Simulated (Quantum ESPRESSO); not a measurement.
## ZrSi3 (Pm-3m): faulty phonon inputs

Wanted: the program's answer to mistakes in the inputs for ZrSi3 (Pm-3m).

Method: DFT PBE, scalar-relativistic, plane waves, SPMS norm-conserving pseudopotentials, in Quantum ESPRESSO 7.5.

This is a report of a sequence of runs, with most program output left out.

The structure was built from a prototype and need not be the compound's stable phase.

## Step 1: Set-up

The structure is cubic, space group Pm-3m (No. 221). Conventional cell: a = 3.993 Å, b = 3.993 Å, c = 3.993 Å, α = 90.00°, β = 90.00°, γ = 90.00°. Nearest to Zr lie 12 Si at 2.82 Å. Si has 4 Zr at 2.82 Å and 8 Si at 2.82 Å nearest. Farther neighbours are not listed.

As a file:

```
CELL_PARAMETERS angstrom
3.99278 0.00000 0.00000
0.00000 3.99278 0.00000
0.00000 0.00000 3.99278
ATOMIC_POSITIONS crystal
Zr 0.00000 0.00000 0.00000
Si 0.00000 0.50000 0.50000
Si 0.50000 0.00000 0.50000
Si 0.50000 0.50000 0.00000
```

## Step 2: Self-consistent run for the response

The response is built on this ground state, so it is converged far tighter than an energy would need. Occupations are smeared.

Input file scf.in:

```
 &control
    calculation='scf',
    prefix='x',
    outdir='./tmp',
    pseudo_dir='./pseudo',
    tprnfor=.true.,
    tstress=.true.,
 /
 &system
    ibrav=1,
    celldm(1)=7.54526724,
    nat=4,
    ntyp=2,
    ecutwfc=60.0,
    occupations='smearing',
    smearing='mv',
    degauss=0.02,
 /
 &electrons
    conv_thr=1.0d-12,
    mixing_beta=0.7,
    electron_maxstep=100,
 /
ATOMIC_SPECIES
 Zr     91.2240  Zr.upf
 Si     28.0850  Si.upf
ATOMIC_POSITIONS crystal
 Zr     0.000000000   0.000000000   0.000000000
 Si     0.000000000   0.500000000   0.500000000
 Si     0.500000000   0.000000000   0.500000000
 Si     0.500000000   0.500000000   0.000000000
K_POINTS automatic
 10 10 10 0 0 0
```

The run is started by

```bash
OMP_NUM_THREADS=1 mpirun -n 4 pw.x -nk 4 -in scf.in > scf.out
```

Elapsed: 18 s, on 4 MPI ranks of Arm Neoverse V1, shared host; 74 s of CPU time.

Numbers from this step:

- volume per atom: 15.91 Å³
- pressure: 0 GPa
- gap on the k-mesh: 0 eV

The cell stands at 0 GPa, close enough for phonons.

## Step 3: Zone-centre response

At q = 0 one unit cell holds all displacements; symmetry groups them into irreducible representations that are solved one by one. With smeared occupations no response to a homogeneous field can be asked.

Input file ph.in:

```
phonons
 &inputph
    prefix='x',
    outdir='./tmp',
    fildyn='g.dyn',
    tr2_ph=1.0d-18,
    alpha_mix(1)=0.4,
    nmix_ph=8,
 /
0.000000000000 0.000000000000 0.000000000000
```

The run is started by

```bash
OMP_NUM_THREADS=1 mpirun -n 4 ph.x -nk 4 -in ph.in > ph.out
```

It took 7.3 min on 4 MPI ranks; 29 min of CPU time.

Numbers from this step:

```yaml
largest_acoustic_frequency_at_the_zone_centre_before_the_sum_rule: 0.74 cm⁻¹
highest_optical_zone_centre_mode_no_lo_to_term: 263.5 cm⁻¹
lowest_optical_zone_centre_mode: -111.3 cm⁻¹
```

The acoustic modes at Γ come out as far as 0.7 cm⁻¹ from zero, where they should vanish, a small numerical error. The lowest optical mode is imaginary, 111i cm⁻¹, an instability at this level and on this k mesh.

## Step 4: Linear response at Γ: a field response of a metal

It starts from a fresh copy of the ground state of step 2.

Edit ph.in of step 3 so:

```diff
@@ -4,4 +4,5 @@
     outdir='./tmp',
-    fildyn='g.dyn',
+    fildyn='b.dyn',
     tr2_ph=1.0d-18,
+    epsil=.true.,
     alpha_mix(1)=0.4,
```

Wall time 0.79 s (4 MPI ranks).

The program refused the input: “Error in routine phq_readin (1): no elec. field with metals”.

The fault: a field response of a metal.

A metal screens a static field, so ε∞ and Born charges aren't defined; the key has to go.

## Step 5: Linear response at Γ: electron-phonon sums without their files

It starts from a fresh copy of the ground state of step 2.

Edit ph.in of step 4 so:

```diff
@@ -6,5 +6,5 @@
     tr2_ph=1.0d-18,
-    epsil=.true.,
     alpha_mix(1)=0.4,
     nmix_ph=8,
+    electron_phonon='interpolated',
  /
```

Wall time 0.8 s (4 MPI ranks).

The program refused the input: “Error in routine phq_readin (1)”.

The fault: electron-phonon sums without their files.

The sums need a metal and the stored change of the potential (fildvscf).

## Step 6: What came out

```yaml
a_field_response_of_a_metal_ph_x: refused: Error in routine phq_readin (1): no elec. field with metals
electron_phonon_sums_without_their_files_ph_x: refused: Error in routine phq_readin (1)
```

An error message ends the chain for a field response of a metal and electron-phonon sums without their files.

[Host names and launcher messages were left out of these logs when they were recorded.]

[Logs are printed without paths, hosts, clocks, repeated set-up lines and the standing remarks that a program may print on its own settings, such as how far it seeks lower states.]

[Hosts, paths, dates, database ids (printed as entryN), source tags and the programs' standing remarks are cut or masked in the printed files.]
